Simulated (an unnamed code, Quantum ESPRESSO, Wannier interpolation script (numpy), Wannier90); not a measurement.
# 2H CrTe2 monolayer: anomalous Hall and Nernst conductivities from Wannier functions, part 3 of 3

Wanted: a Wannier model of 2H CrTe2 monolayer with spin–orbit coupling, checked against the run, and its Hall response.

unnamed code; PBE, plane waves, spinors with spin–orbit coupling; Wannier interpolation.

So far. Step 7 (Sums over the zone): On the meshes from coarse to fine the spin Hall component z:xy at 100 K reads -0.013, -0.025 and -0.024 (hbar/e) e²/h. The value is small, and the last step changes it by about 8.6e-4.

### Step 8. Another try

Level of this step: Wannier interpolation of PBE plane-wave DFT on spinors with spin-orbit coupling, norm-conserving fully relativistic potentials; rigid bands, intrinsic parts; majority spin along the axis (Wannier interpolation script (numpy)).

One choice of the model is changed to see whether the results hang on it: no averaging over the point group.

File berry.in:

```
seed = w
model = projections
fermi_energy = 1.35910
temperature = 100
threads = 4
electrons = 18
moments = -0.000 0.000 2.277  -0.000 0.000 -0.140  0.000 -0.000 -0.140
meshes = 52 52 1
outer_window = -11.27 11.51
frozen_window = -11.27 4.36
subspace_iterations = 15
spread_steps = 150
start = atomic
broadening = 0.05
symmetrise = false
reduce_mesh = false
bands_file = bands.tsv
path = 0 0 0  0.5 -0 0  0.33333333 0.33333333 0  0 0 0
check_window = 1.5
```

Started as:

```console
> python berry.py berry.in
```

What it wrote:

```text
Wannier interpolation of Berry-phase quantities

 bands 77, functions 28, k-points 16 (4 4 1), neighbours 8
 states in the outer window: 44 to 48; frozen: 25 to 26
 subspace: Omega_I = 37.5916 A^2 after 15 iterations; least singular value of the projections 1.60e-01; spread descent 142 steps; share on the trial orbitals 0.9705
 total spread 50.8221 A^2
   n      centre (A)                     spread (A^2)
   1    0.0000    0.0021    8.2950     4.6674
   2    0.0000   -0.1234    8.2950     4.3710
   3    0.0000    0.0035    8.2950     0.9526
   4    0.0000   -0.0945    8.2950     3.3093
   5    0.0000   -0.0064    8.2950     0.8326
   6    0.0000   -0.0057    8.2950     1.0515
[...]
sums are averaged over 1 operations of the point group (0 with time reversal)
 Fermi level of the model for 18 electrons at 100 K: 1.3471 eV (-12 meV from the typed one)

 bands on the path within 1.5 eV of the Fermi level: miss against the run's own, r.m.s. 29.6 meV, largest 148 meV (753 levels)
 model ready after 2 s

 anomalous Hall conductivity at the Fermi level (S/cm)
   mesh            T = 0: yz          zx          xy    |  T: yz          zx          xy       seconds   points summed
   52   52    1          0.0         0.0       -29.5  |         0.0         0.0       -27.4       0.9      2704
 mesh 52 52 1: spin Hall z:xy x:yz y:zx      -2.6      -0.4      -2.0; orbital     122.1      39.1      46.0; Nernst   0.000   0.000   0.018
 largest part removed by the averaging on the shifted mesh 52 52 1 (noise of model and mesh): ahc 0, shc 0, ohc 0

 at the Fermi level, T = 100 K: states below 18.000, density of states 3.136 /eV a cell
 anomalous Nernst conductivity yz zx xy (A/(m K)):     0.000     0.000     0.018
 plasma energies xx yy zz (eV):    1.687    1.677    0.000
 spin moment of the model (muB):    0.000    0.000    2.048
 orbital moment about the atoms (muB):   0.0000   0.0000   0.0097
 spin Hall conductivity ((hbar/e) S/cm); rows current, columns field
   x         0.0        0.0        0.0
             0.0        0.0       -0.4
             0.1        2.1        0.0
   y         0.0        0.0        0.8
             0.0        0.0        0.0
            -2.0        0.0        0.0
   z         0.0       -2.6        0.0
             3.7        0.0        0.0
             0.0        0.0        0.0
 orbital (atom-centred) Hall conductivity ((hbar/e) S/cm); rows current, columns field
   x         0.0        0.0        0.0
             0.0        0.0       39.1
            -0.4      -45.8        0.0
   y         0.0        0.0      -29.7
             0.0        0.0        0.0
            46.0        0.2        0.0
   z        -0.3      122.1        0.0
          -114.8        0.1        0.0
             0.0        0.0        0.0
 Berry curvature dipole D_ab:   0.0000   0.0000  -0.0032   0.0000   0.0000  -0.0048   0.0000   0.0000   0.0000

[...]
done after 3 s
```

The job ended after 3.6 s (4 threads of Intel Xeon Platinum 8375C at 2.90GHz (Ice Lake), shared host; peak memory 0.12 GiB).

Numbers from this step:

```yaml
gauge_invariant_spread: 37.59 Å²
miss_along_the_path_near_the_fermi_energy_r_m_s: 0.02962 eV
miss_along_the_path_near_the_fermi_energy_largest: 0.1482 eV
total_spread: 50.82 Å²
```

On the same mesh the Hall value goes from -0.116 to -0.117 e²/h, a change of 1.1 %, so on this mesh it hardly hangs on this choice. The Nernst value goes from 0.026 to 0.031 nA/K.

### Step 9. A changed input

One choice of the model is changed to see whether the results hang on it: a long subspace iteration.

File berry.in:

```
seed = w
model = projections
fermi_energy = 1.35910
temperature = 100
threads = 4
electrons = 18
moments = -0.000 0.000 2.277  -0.000 0.000 -0.140  0.000 -0.000 -0.140
meshes = 52 52 1  112 112 1
reduce_mesh = true
outer_window = -11.27 11.51
frozen_window = -11.27 4.36
spread_steps = 150
start = atomic
broadening = 0.05
subspace_iterations = 120
bands_file = bands.tsv
path = 0 0 0  0.5 -0 0  0.33333333 0.33333333 0  0 0 0
check_window = 1.5
```

Started as:

```console
> python berry.py berry.in
```

What it wrote:

```text
Wannier interpolation of Berry-phase quantities

 bands 77, functions 28, k-points 16 (4 4 1), neighbours 8
 states in the outer window: 44 to 48; frozen: 25 to 26
 subspace: Omega_I = 36.3761 A^2 after 61 iterations; least singular value of the projections 1.06e-01; spread descent 150 steps; share on the trial orbitals 0.9504
 total spread 51.0907 A^2
   n      centre (A)                     spread (A^2)
   1    0.0016    0.0886    8.2950     3.1643
   2    1.3000   -0.3784    8.2950     3.8636
   3    0.0014    0.0620    8.2950     2.4468
   4   -0.0003   -0.0217    8.2950     1.4719
   5    0.0000   -0.0057    8.2950     0.8207
   6    0.0002   -0.0042    8.2950     1.0466
[...]
sums are averaged over 12 operations of the point group (6 with time reversal)
 Fermi level of the model for 18 electrons at 100 K: 1.3453 eV (-14 meV from the typed one)

 bands on the path within 1.5 eV of the Fermi level: miss against the run's own, r.m.s. 38.6 meV, largest 233 meV (754 levels)
 model ready after 3 s

 anomalous Hall conductivity at the Fermi level (S/cm)
   mesh            T = 0: yz          zx          xy    |  T: yz          zx          xy       seconds   points summed
   52   52    1          0.0         0.0         9.0  |         0.0         0.0        -2.4       0.9      2704
  112  112    1          0.0         0.0         1.4  |         0.0         0.0         6.7       0.8      2320
 mesh 52 52 1: spin Hall z:xy x:yz y:zx     -40.1       0.5      -2.5; orbital     186.1      39.1      56.1; Nernst   0.000   0.000   0.368
 mesh 112 112 1: spin Hall z:xy x:yz y:zx     -47.8       0.3       0.9; orbital     163.7      37.3      51.9; Nernst   0.000   0.000   0.220
 largest part removed by the averaging on the shifted mesh 52 52 1 (noise of model and mesh): ahc 0, shc 3, ohc 25

 at the Fermi level, T = 100 K: states below 18.005, density of states 3.397 /eV a cell
 anomalous Nernst conductivity yz zx xy (A/(m K)):     0.000     0.000     0.220
 plasma energies xx yy zz (eV):    1.532    1.532    0.000
 spin moment of the model (muB):    0.000    0.000    2.057
 orbital moment about the atoms (muB):   0.0000   0.0000   0.0302
 spin Hall conductivity ((hbar/e) S/cm); rows current, columns field
   x         0.0        0.0        0.0
             0.0        0.0        0.3
             0.0       -0.9        0.0
   y         0.0        0.0       -0.3
             0.0        0.0        0.0
             0.9        0.0        0.0
   z         0.0      -47.8        0.0
            47.8        0.0        0.0
             0.0        0.0        0.0
 orbital (atom-centred) Hall conductivity ((hbar/e) S/cm); rows current, columns field
   x         0.0        0.0        0.0
             0.0        0.0       37.3
             0.0      -51.9        0.0
   y         0.0        0.0      -37.3
             0.0        0.0        0.0
            51.9        0.0        0.0
   z         0.0      163.7        0.0
          -163.7        0.0        0.0
             0.0        0.0        0.0
[...]
done after 4 s
```

Elapsed: 4.7 s, on 4 threads; peak memory 0.12 GiB; 10 s of CPU time.

This step gave:

```yaml
gauge_invariant_spread: 36.38 Å²
miss_along_the_path_near_the_fermi_energy_r_m_s: 0.03859 eV
miss_along_the_path_near_the_fermi_energy_largest: 0.2329 eV
total_spread: 51.09 Å²
```

On the same mesh the Hall value goes from -0.112 to 0.0285 e²/h, a change of 125 %, so this choice matters. The Nernst value goes from 0.061 to 0.36 nA/K.

### Step 10. Outcome

| Quantity | Value |
| --- | --- |
| state | ferromagnetic |
| anomalous Hall conductivity at 100 K, σ_xy | -0.113 e²/h |
| anomalous Nernst conductivity at 100 K | 0.057 nA/K, in doubt |
| spin Hall conductivity z:xy (spin:current,field) at 100 K | -0.024 (hbar/e) e²/h |
| Wannier functions | 28, miss along the path 30 meV r.m.s. near the Fermi energy |

In words: At 100 K the intrinsic Hall conductivity of the sheet is -0.113 e²/h (in doubt, see below). The spin Hall conductivity z:xy is -0.024 (hbar/e) e²/h. Within ±1.0 eV this spin Hall component is largest in size, about 0.77, with the Fermi energy shifted by -0.70 eV, and it changes sign in that range; away from zero shift the mesh wasn't checked. In doubt: the Hall value (on a common mesh another Wannier model of this state gives 0.0285 against -0.112 for one component), the Nernst value (on a common mesh another Wannier model of this state gives 0.365 against 0.0608 for one component) and the spin Hall value (on a common mesh another Wannier model of this state gives -0.205 against -0.0253 for one component). A shift of the Fermi energy by ±0.1 eV moves the largest component between -0.117 and -0.009 e²/h, so doping, disorder or another functional can change it much. The curvature on the map reaches about 88 Å². In the results only the spin Hall component with the spin along the moments is given; where spin–orbit splittings are small, it also hangs on the damping of close pairs (0.02 eV here). Only the intrinsic part is computed; wherever there are carriers, scattering adds side-jump and skew parts of either sign. The typed magnetic state was kept; it was not shown to be the lowest, and a real sample may order otherwise.

[Logs and program files are shortened in this print: banners, set-up blocks, solver, clock and traceback lines can be left out without a mark of their own.]

[Logs are printed without paths, hosts, clocks, repeated set-up lines and the standing remarks that a program may print on its own settings, such as how far it seeks lower states.]

[Hosts, paths, dates, database ids (printed as entryN), source tags and the programs' standing remarks are cut or masked in the printed files.]

[Where a cell is said to come from a database of computed structures, the database is the Materials Project.]

[Lattice constants of own cells that a recipe calls measured were typed without a cited source.]

[This study's Quantum ESPRESSO runs used version 7.5.]
